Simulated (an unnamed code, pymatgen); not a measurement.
## An unknown phase: cell and symmetry from its lines

Radiation: neutrons of λ = 1.909 Å. One phase. Its formula is Na6GeSb.

The pattern is calculated, not measured: kinematic powder neutron diffraction, constant wavelength, bound coherent scattering lengths of natural elements, Lorentz factor 1/(sin² θ cos θ), nuclear scattering alone (pymatgen; no thermal factor). Listed are lines of intensity 1 or more between 5° and 80°.

2θ in degrees (relative intensity): 11.431 (2.3), 22.977 (14), 24.060 (12), 26.711 (14), 33.511 (5.7), 42.324 (100), 42.726 (93), 43.986 (1.0), 46.950 (5.0), 48.699 (21), 49.272 (3.2), 50.756 (4.2), 53.433 (1.8), 55.032 (2.4), 61.709 (51), 65.040 (18), 65.339 (1.6), 66.933 (4.0), 68.162 (5.4), 70.421 (1.2), 71.792 (3.3), 73.385 (14), 77.406 (40), 77.684 (75), 78.518 (3.2)

Q: What are the crystal system, the lattice parameters and the possible space groups?

The lines index on hexagonal axes, where 1/d² = 4(h² + hk + k²)/(3a²) + l²/c². Least squares over the listed lines gives 4/(3a²) = 0.047682 and 1/c² = 0.010885 Å⁻².

| 2θ (°) | 1/d² obs | hkl | 1/d² calc |
| --- | --- | --- | --- |
| 11.431 | 0.01089 | 001 | 0.01089 |
| 22.977 | 0.04354 | 002 | 0.04354 |
| 24.060 | 0.04768 | 100 | 0.04768 |
| 26.711 | 0.05857 | 101 | 0.05857 |
| 33.511 | 0.09122 | 102 | 0.09122 |
| 42.324 | 0.14305 | 110 | 0.14305 |
| 42.726 | 0.14565 | 103 | 0.14565 |
| 43.986 | 0.15393 | 111 | 0.15393 |
| 46.950 | 0.17417 | 004 | 0.17417 |
| 48.699 | 0.18659 | 112 | 0.18659 |
| 49.272 | 0.19073 | 200 | 0.19073 |
| 50.756 | 0.20162 | 201 | 0.20161 |
| 53.433 | 0.22185 | 104 | 0.22185 |
| 55.032 | 0.23427 | 202 | 0.23427 |

(The table shows the first 14 lines; the rest index alike.) Cell: a = 5.2880 Å, c = 9.5846 Å; volume 232.1 Å³.

In the true structure no condition holds for general hkl: the lattice is primitive. The space group sets no further condition on zones or rows. Absences alone leave P3, P-3, P312, P321, P3m1, P31m, P-31m, P-3m1, P6, P-6, P6/m, P622, P6mm, P-6m2, P-62m and P6/mmm; intensities must choose among them.

In the model, 1 formula unit of Na6GeSb fills the cell, 29.0 Å³ a site, density 2.38 g/cm³.

Structure used (Na6GeSb, P-6m2 (no. 187)):

```csv
site,atom,x,y,z
1b,Sb,0,0,1/2
1e,Ge,2/3,1/3,0
2i,Na,2/3,1/3,0.3289
2g,Na,0,0,0.1704
1d,Na,1/3,2/3,1/2
1c,Na,1/3,2/3,0
```

The structure is made up (other elements in a known structure type) and was relaxed with DFT (PBE) in that symmetry; it need not be stable.

Measured cost of the runs behind these results (Na6GeSb), all on 4 threads of Arm Neoverse V1, shared host:

| program | run | level | atoms | k-mesh | cutoff | wall time |
| --- | --- | --- | --- | --- | --- | --- |
| pymatgen | neutron powder pattern | – | – | – | – | 1.6 s |
| unnamed code | cell relaxation | PBE | 8 | 6×6×3 | 420 eV | 24 s |

[Logs are printed without paths, hosts, clocks, repeated set-up lines and the standing remarks that a program may print on its own settings, such as how far it seeks lower states.]

[A formula made up here can match a known compound.]
